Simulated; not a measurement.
# Rb on Pt(100): change of the work function

How does one ordered layer of Rb (hollow site) change the work function of Pt(100), and what dipole does each adsorbate carry?

Calculated with an electronic-structure code; plane-wave DFT, PBE, built-in PAW, in the first sound run; inputs show where later runs differ.

**1. Set-up**

The cell holds 4 atoms: 4 Pt. Cell: a = 2.772 Å, b = 2.772 Å, c = 23.880 Å, α = 90.0°, β = 90.0°, γ = 90.0°. Vacuum lies along c.

**2. The clean slab**

The bare slab comes first, as the zero from which every change is counted. The two lowest layers are held at bulk places and the upper ones relax. The dipole correction removes the false field that a one-sided slab makes across the periodic vacuum, so each face gets a flat vacuum level of its own.

Input file input.yaml:

```yaml
crystal:
  lattice:
    - [2.7718585823, 0.0, 0.0]
    - [0.0, 2.7718585823, 0.0]
    - [0.0, 0.0, 23.88]
  atoms:
    - { symbol: Pt, position: [0.5, 0.5, 0.3768844221] }
    - { symbol: Pt, position: [0.0, 0.0, 0.458961474] }
    - { symbol: Pt, position: [0.5, 0.5, 0.541038526] }
    - { symbol: Pt, position: [0.0, 0.0, 0.6231155779] }
kpoints:
  mp_grid: { grid: [11, 11, 1] }
hamiltonian:
  xc: pbe
scf:
  occupations: { method: fermi_dirac, width: 0.1 }
  convergence: { dr2_threshold: 1.0e-08 }
efield:
  axis: 3
  dipole_correction: true
  ramp_position: 0.97
  ramp_width: 0.06
relax:
  f_tol: 0.02
  max_steps: 60
  constraints: [{ sites: [0, 1] }]
output:
  write_potential: true
  write_density: true
  volumetric_format: npy
```

The run is started by

```console
$ dft run input.yaml --threads 4 --pin off --max-ram 6144MiB --backend cpu --events-out ev --progress --plain --runs-dir out
```

Numbers of over 12 decimals in the logs are rounded to 6 here.

The log of the run:

```text
Engine: dft, aarch64-unknown-linux-gnu
Pseudopotentials: kind: paw
Pseudopotential: Pt, paw, valence charge 18, recommended cutoff 420 eV (normal), Pt.paw
Functional definition: PBE
  parameter kappa = 0.804
  parameter beta = 0.066725
  exchange = pbe_x(kappa = kappa, mu = beta*pi^2/3)
  correlation = pbe_c(beta = beta)
Crystal: 4 atoms, lattice volume = 183.475 Å³
Basis set: ecut = 420 eV, 3659 PW (Γ), exchange–correlation on 40×40×320 points (8 copies of the dense FFT grid, shifted against one another)
Bands: 44, of which v1, the nominal top of the filled ones, is band 36 counted from 1 (35 counted from 0)
Symmetry: 8 space group operations
k-points: 21 of 121
Non-local potential: Pt, projectors of the file, l = 0: 3, l = 1: 2, l = 2: 2, l = 3: 1
PAW form: soft (Blöchl's): semilocal exchange-correlation on the pseudo side does not see the compensation charge
PAW one-centre angular grid: Pt, 590 points (default); XC on 64 Gauss nodes
Initial density: superposition of atomic densities (neutral atoms: chi_scale 0, normalization atom), corrected by the library's trained network
Initial wavefunctions: pseudopotential atomic-orbital guess
Functional: x = pbe(κ = 0.804, μ = 0.219515), c = pbe(β = 0.066725)
SCF iter   1: F=—  HF=-50090.448892 eV  |F-HF|=—  |Δ(HF+E_count)|=         —  Δρ=7.64e-3  dr2=5.63e-1  ethr=1.77e-3  p=0.000 e·Å  D=1.04e-13 V/Å  ΔV_dip=-0.00 eV  dr2_dipole=2.03e-7  V_vac-E_F(+/−)=5.20/5.20 eV  ⟨swp⟩=8.1  Hψ=4193  notcnv=0  defer=7
efield: sawtooth ramp at fractional position 0.9700 (set: `efield.ramp_position`, or a place that a band, a saddle search or an elastic batch's reference lends), width 0.0600; the density the first Hamiltonian is built on has a dipole p = 0.000 e·Å; the dipole correction subtracts the counter field D = 1.04e-13 V/Å, which shifts the + side's vacuum level by -0.00 eV against the − side's; the planar-averaged density in the ramp window peaks in size at 3.8e-6 e/Å³
preconditioner: auto → LDOS  [metal: Δε(μ)=0.027 eV  Ē_g=7.419 eV  σ=0.100 eV  W_gap=0.07  n_scr=36 (ndim 8)  ℏωp=17.3 eV  f_vac=0.607  D(μ)=6.83/eV (n_scr^D=54)  β→1.0]
SCF iter   2: F=—  HF=-50090.434066 eV  |F-HF|=—  |Δ(HF+E_count)|=   1.48e-2  Δρ=5.14e-3  dr2=8.78e-2  ethr=7.81e-4  p=0.000 e·Å  D=7.48e-6 V/Å  ΔV_dip=-0.00 eV  dr2_dipole=1.27e-7  V_vac-E_F(+/−)=5.66/5.66 eV  ⟨swp⟩=2.5  Hψ=1298  notcnv=0  defer=18
SCF iter   3: F=—  HF=-50090.426782 eV  |F-HF|=—  |Δ(HF+E_count)|=   7.28e-3  Δρ=1.87e-3  dr2=6.56e-2  ethr=1.22e-4  p=-0.000 e·Å  D=-1.55e-6 V/Å  ΔV_dip=0.00 eV  dr2_dipole=2.74e-8  V_vac-E_F(+/−)=5.54/5.54 eV  ⟨swp⟩=2.0  Hψ=1450  notcnv=0  defer=18
SCF iter   4: F=—  HF=-50090.422574 eV  |F-HF|=—  |Δ(HF+E_count)|=   4.21e-3  Δρ=7.21e-4  dr2=1.55e-3  ethr=9.11e-5  p=-0.000 e·Å  D=-2.41e-7 V/Å  ΔV_dip=0.00 eV  dr2_dipole=2.39e-9  V_vac-E_F(+/−)=5.66/5.66 eV  ⟨swp⟩=2.1  Hψ=1146  notcnv=0  defer=18
SCF iter   5: F=—  HF=-50090.422668 eV  |F-HF|=—  |Δ(HF+E_count)|=   9.41e-5  Δρ=2.63e-4  dr2=1.27e-4  ethr=2.15e-6  p=0.000 e·Å  D=2.83e-7 V/Å  ΔV_dip=-0.00 eV  dr2_dipole=1.13e-10  V_vac-E_F(+/−)=5.64/5.64 eV  ⟨swp⟩=2.3  Hψ=1458  notcnv=0  defer=18
SCF iter   6: F=—  HF=-50090.422699 eV  |F-HF|=—  |Δ(HF+E_count)|=   3.04e-5  Δρ=6.53e-5  dr2=1.86e-5  ethr=1.76e-7  p=0.000 e·Å  D=1.38e-7 V/Å  ΔV_dip=-0.00 eV  dr2_dipole=9.04e-15  V_vac-E_F(+/−)=5.64/5.64 eV  ⟨swp⟩=2.1  Hψ=1387  notcnv=0  defer=18
SCF iter   7: F=—  HF=-50090.422714 eV  |F-HF|=—  |Δ(HF+E_count)|=   1.55e-5  Δρ=2.13e-5  dr2=6.23e-7  ethr=2.59e-8  p=0.000 e·Å  D=6.32e-8 V/Å  ΔV_dip=-0.00 eV  dr2_dipole=2.23e-12  V_vac-E_F(+/−)=5.64/5.64 eV  ⟨swp⟩=2.1  Hψ=1349  notcnv=0  defer=18
SCF iter   8: F=—  HF=-50090.422716 eV  |F-HF|=—  |Δ(HF+E_count)|=   2.07e-6  Δρ=5.50e-6  dr2=1.26e-7  ethr=8.65e-10  p=0.000 e·Å  D=2.19e-8 V/Å  ΔV_dip=-0.00 eV  dr2_dipole=1.26e-12  V_vac-E_F(+/−)=5.64/5.64 eV  ⟨swp⟩=2.8  Hψ=1696  notcnv=0  defer=18
SCF iter   9: F=-50090.422716 eV  HF=-50090.422716 eV  |F-HF|=6.97e-9  |Δ(HF+E_count)|=   4.64e-8  Δρ=1.32e-6  dr2=4.66e-9  ethr=1.39e-11  p=0.000 e·Å  D=1.71e-8 V/Å  ΔV_dip=-0.00 eV  dr2_dipole=3.74e-13  V_vac-E_F(+/−)=5.64/5.64 eV  ⟨swp⟩=8.6  Hψ=7138  notcnv=0
SCF 1 converged in 9 iterations: F = -50090.422716 eV  dr2 = 4.66e-9
  greatest PAW one-centre occupation: 1.000 electrons in one spin orbital (limit 2), on the Pt atom at site 1 (counted from 0), in its partial waves of l = 0
relax step   1: F+E_penalty+E_count = -50090.42271640 eV  Δ(F+E_penalty+E_count) = +0.000e0 eV  max|allowed force component| = 2.324e-1 eV/Å  Δτ_max = 0.0000 Å  (9 SCF iters, accepted)
Initial density: handed on by an earlier stage of this run
Initial wavefunctions: those handed on with the density
iter 1 solved again at ethr=1.18e-4 eV; its pass at ethr=3.10e-3 eV (dr2=8.51e-2 eV) is discarded
SCF iter   1: F=—  HF=-50090.430781 eV  |F-HF|=—  |Δ(HF+E_count)|=         —  Δρ=6.55e-3  dr2=1.01e-1  ethr=1.18e-4  p=0.000 e·Å  D=1.40e-7 V/Å  ΔV_dip=-0.00 eV  dr2_dipole=1.74e-2  V_vac-E_F(+/−)=5.67/5.67 eV  ⟨swp⟩=2.0  Hψ=3680  notcnv=0  defer=18
efield: sawtooth ramp at fractional position 0.9700 (set: `efield.ramp_position`, or a place that a band, a saddle search or an elastic batch's reference lends), width 0.0600; the density the first Hamiltonian is built on has a dipole p = 0.000 e·Å; the dipole correction subtracts the counter field D = 1.40e-7 V/Å, which shifts the + side's vacuum level by -0.00 eV against the − side's; the planar-averaged density in the ramp window peaks in size at 4.1e-7 e/Å³
eigensolver tolerance schedule calibrated: the retry pair's looser diagonalisation under-reported the residual by θ = 0.15 (0.11/decade); ethr = c·dr2/N_el runs at the constant in force after the calibration composes with the one it found (an armed cap, an earlier calibration), c = 8.6e-2
preconditioner: auto → LDOS  [metal: Δε(μ)=0.009 eV  Ē_g=7.434 eV  σ=0.100 eV  W_gap=0.02  n_scr=36 (ndim 8)  ℏωp=17.3 eV  f_vac=0.603  D(μ)=7.17/eV (n_scr^D=64)  β→1.0]
SCF iter   2: F=—  HF=-50090.429153 eV  |F-HF|=—  |Δ(HF+E_count)|=   1.63e-3  Δρ=2.81e-3  dr2=3.69e-2  ethr=1.18e-4  p=0.004 e·Å  D=4.03e-3 V/Å  ΔV_dip=-0.10 eV  dr2_dipole=6.92e-3  V_vac-E_F(+/−)=5.56/5.66 eV  ⟨swp⟩=2.0  Hψ=1573  notcnv=0  defer=18
SCF iter   3: F=—  HF=-50090.422929 eV  |F-HF|=—  |Δ(HF+E_count)|=   6.22e-3  Δρ=1.05e-3  dr2=5.54e-3  ethr=4.39e-5  p=-0.001 e·Å  D=-1.10e-3 V/Å  ΔV_dip=0.03 eV  dr2_dipole=5.26e-5  V_vac-E_F(+/−)=5.69/5.66 eV  ⟨swp⟩=2.2  Hψ=1571  notcnv=0  defer=18
[...]
SCF iter   9: F=—  HF=-50090.422167 eV  |F-HF|=—  |Δ(HF+E_count)|=   2.67e-7  Δρ=3.60e-6  dr2=5.89e-8  ethr=3.66e-10  p=-0.000 e·Å  D=-1.75e-4 V/Å  ΔV_dip=0.00 eV  dr2_dipole=1.77e-11  V_vac-E_F(+/−)=5.66/5.66 eV  ⟨swp⟩=2.1  Hψ=1307  notcnv=0  defer=18
SCF iter  10: F=—  HF=-50090.422167 eV  |F-HF|=—  |Δ(HF+E_count)|=   6.77e-8  Δρ=1.83e-6  dr2=1.93e-8  ethr=7.00e-11  p=-0.000 e·Å  D=-1.72e-4 V/Å  ΔV_dip=0.00 eV  dr2_dipole=4.49e-10  V_vac-E_F(+/−)=5.66/5.66 eV  ⟨swp⟩=2.0  Hψ=1191  notcnv=0  defer=18
SCF iter  11: F=-50090.422167 eV  HF=-50090.422167 eV  |F-HF|=1.67e-9  |Δ(HF+E_count)|=   1.49e-8  Δρ=7.54e-7  dr2=4.15e-9  ethr=1.19e-11  p=-0.000 e·Å  D=-1.71e-4 V/Å  ΔV_dip=0.00 eV  dr2_dipole=2.11e-12  V_vac-E_F(+/−)=5.66/5.66 eV  ⟨swp⟩=9.6  Hψ=6150  notcnv=0
SCF 2 converged in 11 iterations: F = -50090.422167 eV  dr2 = 4.15e-9
relax step   2: F+E_penalty+E_count = -50090.42216709 eV  Δ(F+E_penalty+E_count) = +5.493e-4 eV  max|allowed force component| = 1.978e-1 eV/Å  Δτ_max = 0.1037 Å  (11 SCF iters, rejected (line search))
SCF iter   1: F=—  HF=-50090.433352 eV  |F-HF|=—  |Δ(HF+E_count)|=         —  Δρ=3.81e-3  dr2=5.84e-2  ethr=4.24e-4  p=-0.000 e·Å  D=-1.71e-4 V/Å  ΔV_dip=0.00 eV  dr2_dipole=1.43e-2  V_vac-E_F(+/−)=5.64/5.63 eV  ⟨swp⟩=4.8  Hψ=2245  notcnv=0  defer=18
efield: sawtooth ramp at fractional position 0.9700 (set: `efield.ramp_position`, or a place that a band, a saddle search or an elastic batch's reference lends), width 0.0600; the density the first Hamiltonian is built on has a dipole p = -0.000 e·Å; the dipole correction subtracts the counter field D = -1.71e-4 V/Å, which shifts the + side's vacuum level by +0.00 eV against the − side's; the planar-averaged density in the ramp window peaks in size at 4.2e-7 e/Å³
preconditioner: auto → LDOS  [metal: Δε(μ)=0.027 eV  Ē_g=7.444 eV  σ=0.100 eV  W_gap=0.07  n_scr=36 (ndim 8)  ℏωp=17.3 eV  f_vac=0.605  D(μ)=7.00/eV (n_scr^D=62)  β→1.0]
SCF iter   2: F=—  HF=-50090.431016 eV  |F-HF|=—  |Δ(HF+E_count)|=   2.34e-3  Δρ=1.54e-3  dr2=1.03e-2  ethr=8.11e-5  p=-0.002 e·Å  D=-1.94e-3 V/Å  ΔV_dip=0.05 eV  dr2_dipole=1.85e-3  V_vac-E_F(+/−)=5.69/5.65 eV  ⟨swp⟩=2.0  Hψ=1544  notcnv=0  defer=18
SCF iter   3: F=—  HF=-50090.429589 eV  |F-HF|=—  |Δ(HF+E_count)|=   1.43e-3  Δρ=7.99e-4  dr2=3.53e-3  ethr=1.43e-5  p=0.001 e·Å  D=1.23e-3 V/Å  ΔV_dip=-0.03 eV  dr2_dipole=3.13e-5  V_vac-E_F(+/−)=5.61/5.64 eV  ⟨swp⟩=2.2  Hψ=1527  notcnv=0  defer=18
SCF iter   4: F=—  HF=-50090.429107 eV  |F-HF|=—  |Δ(HF+E_count)|=   4.82e-4  Δρ=3.02e-4  dr2=4.19e-4  ethr=4.90e-6  p=0.000 e·Å  D=4.36e-4 V/Å  ΔV_dip=-0.01 eV  dr2_dipole=1.66e-5  V_vac-E_F(+/−)=5.64/5.65 eV  ⟨swp⟩=2.1  Hψ=1232  notcnv=0  defer=18
SCF iter   5: F=—  HF=-50090.429039 eV  |F-HF|=—  |Δ(HF+E_count)|=   6.80e-5  Δρ=9.19e-5  dr2=7.67e-5  ethr=5.82e-7  p=0.000 e·Å  D=8.06e-5 V/Å  ΔV_dip=-0.00 eV  dr2_dipole=5.74e-7  V_vac-E_F(+/−)=5.64/5.65 eV  ⟨swp⟩=2.2  Hψ=1364  notcnv=0  defer=18
SCF iter   6: F=—  HF=-50090.429012 eV  |F-HF|=—  |Δ(HF+E_count)|=   2.67e-5  Δρ=3.21e-5  dr2=1.07e-5  ethr=1.07e-7  p=-0.000 e·Å  D=-5.63e-5 V/Å  ΔV_dip=0.00 eV  dr2_dipole=3.64e-8  V_vac-E_F(+/−)=5.65/5.65 eV  ⟨swp⟩=2.1  Hψ=1342  notcnv=0  defer=18
SCF iter   7: F=—  HF=-50090.429012 eV  |F-HF|=—  |Δ(HF+E_count)|=   4.71e-7  Δρ=1.56e-5  dr2=8.73e-7  ethr=1.48e-8  p=-0.000 e·Å  D=-7.32e-5 V/Å  ΔV_dip=0.00 eV  dr2_dipole=3.29e-10  V_vac-E_F(+/−)=5.65/5.65 eV  ⟨swp⟩=1.4  Hψ=919  notcnv=0  defer=18
SCF iter   8: F=—  HF=-50090.429032 eV  |F-HF|=—  |Δ(HF+E_count)|=   1.94e-5  Δρ=4.54e-6  dr2=6.60e-8  ethr=1.21e-9  p=-0.000 e·Å  D=-8.09e-5 V/Å  ΔV_dip=0.00 eV  dr2_dipole=1.61e-10  V_vac-E_F(+/−)=5.65/5.65 eV  ⟨swp⟩=2.0  Hψ=1370  notcnv=0  defer=18
SCF iter   9: F=—  HF=-50090.429032 eV  |F-HF|=—  |Δ(HF+E_count)|=   1.15e-7  Δρ=1.95e-6  dr2=1.74e-8  ethr=1.39e-11  p=-0.000 e·Å  D=-7.68e-5 V/Å  ΔV_dip=0.00 eV  dr2_dipole=1.78e-10  V_vac-E_F(+/−)=5.65/5.65 eV  ⟨swp⟩=10.1  Hψ=6659  notcnv=0
SCF iter  10: F=-50090.429032 eV  HF=-50090.429032 eV  |F-HF|=2.98e-9  |Δ(HF+E_count)|=   2.74e-8  Δρ=1.09e-6  dr2=4.69e-9  ethr=1.39e-11  p=-0.000 e·Å  D=-7.39e-5 V/Å  ΔV_dip=0.00 eV  dr2_dipole=4.71e-12  V_vac-E_F(+/−)=5.65/5.65 eV  ⟨swp⟩=9.4  Hψ=6153  notcnv=0
SCF 3 converged in 10 iterations: F = -50090.429032 eV  dr2 = 4.69e-9
relax step   3: F+E_penalty+E_count = -50090.42903198 eV  Δ(F+E_penalty+E_count) = -6.316e-3 eV  max|allowed force component| = 1.714e-2 eV/Å  Δτ_max = 0.0464 Å  (10 SCF iters, accepted)
NSCF: frozen V_eff on 21 k-points
the band table was solved once a step of the walk had ended and its energy, with any forces and stress, was formed, with the checks that follow a solve (5068 applications of the Hamiltonian). They found nothing against the state; the energy, forces and stress were not computed again (output.eigenvalues in the input reference)
WARN: The output density's exchange-correlation potential varies sharply where the density is thin. Do not read a vacuum level from v_tot or v_xc, or from such a field of the output density. On a cell that repeats whose density bears no net charge and no dipole along the vacuum's axis use v_es (v_loc + v_h of the components); under efield.dipole_correction with no amplitude use v_es + v_field, which holds any externa [...]
SCF converged after 10 iterations
Free energy (F): -50090.429032 eV
Harris-Foulkes:  -50090.429032 eV  (|F-HF|=2.98e-9)
Internal energy: -50090.203629 eV  (E = F + TS)
E sigma→0 (E₀):  -50090.316330 eV
Entropy (-TS):   -0.225403 eV (-56.351 meV/atom)
Fermi energy:    3.859681 eV
Dipole field:    D = -0.000077 V/Å  (p = -0.000078 e·Å, saw-weighted, corrected)
Work function:   Φ+ = 5.6472 eV   Φ− = 5.6454 eV
Levels:          The Fermi level and band energies are counted from a zero that moves with the ramp; work functions are not
--- Per-component energies (eV) ---
  E_band       = -1889.364607
  E_kinetic    = 2546.886277
  E_local      = -116657.120293  (includes V_loc(G=0)·N_el)
  E_nonlocal   = 801.008558
  E_hartree    = 56890.720716
  E_xc         = -1043.935505
  E_vxc        = -1206.864901  (∫ρ·V_xc dr)
  E_paw        = -37816.430335  (= ΣΔE_a)
  E_vpaw       = -1154.716464  (= ΣTr[D̂ρ^β])
  E_aug_tail   = 0.000803  (compensation charges beyond the density's cutoff)
  E_efield     = 0.000000  (sawtooth field / dipole correction)
  E_vefield    = 0.000118  (∫n·V_field dr)
  E_ewald      = 45188.666151
  E_smearing   = -0.225403  (= −TS)
  E_closure    = -0.000000  (closes the sum)
  Σ components = -50090.429032   (vs F -50090.429032, Δ=0.00e0)
--- Forces (eV/Å), atoms counted from 1 ---
  atom   1  Pt     0.00000000     0.00000000    -0.05154491
  atom   2  Pt     0.00000000     0.00000000     0.03404897
  atom   3  Pt     0.00000000     0.00000000     0.01713604
  atom   4  Pt     0.00000000     0.00000000     0.00034841
  max |Σ_I F_I| component: 1.15e-5 eV/Å
--- Band table (eV; the first three rows and the last of 21) ---
  k-point 0: bands = [... 32 lower, 3.1306, 3.2089, 3.2089, 3.8309, 4.0077, 4.1226, 4.1226, 4.1303, ... 4 higher]
  k-point 1: bands = [... 32 lower, 2.7026, 2.7277, 3.4875, 3.5424, 3.6289, 3.8812, 4.1895, 4.7900, ... 4 higher]
  k-point 2: bands = [... 32 lower, 2.4314, 2.4819, 3.3391, 3.3798, 3.5032, 3.8620, 4.1610, 5.7973, ... 4 higher]
  k-point 20: bands = [... 32 lower, 4.0945, 4.2427, 4.6812, 4.7772, 6.5819, 7.7308, 9.0363, 10.3194, ... 4 higher]
--- Relaxed structure (3 steps of the walk, 2 accepted, 0 SCFs on fresh bases) ---
  F+E_penalty+E_count = -50090.42903198 eV   max|allowed force component| = 1.714e-2 eV/Å
  atoms:
    - { symbol: Pt, position: [0.5, 0.5, 0.3768844221] }
    - { symbol: Pt, position: [0.0, 0.0, 0.458961474] }
    - { symbol: Pt, position: [0.5, 0.5, 0.542666] }
    - { symbol: Pt, position: [0, 0.0, 0.625060] }
```

Elapsed: 12 s, on 4 threads of Arm Neoverse V2, shared host; peak memory 0.5 GiB.

Relaxation path:

```tsv
step	energy less that of the first step (eV)	largest force component (eV/Å)
1	0.0000	0.2324
2	0.0005	0.1978
3	-0.0063	0.0171
```

Relaxation step 2 was tried and not accepted.

Forces are held to the 8 operations that the run works with; a distortion that breaks them can't arise in this run.

The atoms that moved most (Å):

```tsv
atom	dx	dy	dz	length
Pt4	0.000	0.000	0.046	0.046
Pt3	0.000	0.000	0.039	0.039
```

Numbers from this step:

```yaml
energy_at_zero_smearing: -50090.3163 eV
work_function_upper_face: 5.647 eV
dipole_along_the_normal: -7.80e-5 e·Å
```

Running mean over 1.96 Å of the planar mean; the ramp of the sawtooth is left out. The electron's electrostatic potential energy less the Fermi level by z:

```tsv
z (Å)	electron's electrostatic potential energy less the Fermi level (eV)
3	5.65
4	5.65
5	5.64
6	5.60
7	4.95
8	-3.04
9	-11.3
10	-12.0
11	-12.1
12	-11.8
13	-12.1
14	-11.9
15	-11.1
16	-2.09
17	5.08
18	5.61
19	5.65
20	5.65
```

The relaxation took 3 steps and lowered the energy by 0.0063 eV; the largest force on the free atoms ends at 0.017 eV/Å.

The work function of the upper face is 5.65 eV.

(Part 1 of 4 ends here.)

[Logs are printed without paths, hosts, clocks, repeated set-up lines and the standing remarks that a program may print on its own settings, such as how far it seeks lower states.]

[Hosts, paths, dates, database ids (printed as entryN), source tags and the programs' standing remarks are cut or masked in the printed files.]

[Maps of the electrostatic potential energy from the program leave out the sawtooth potential of an applied field or a dipole correction, so their vacuum need not be flat; planar profiles and work functions include it.]
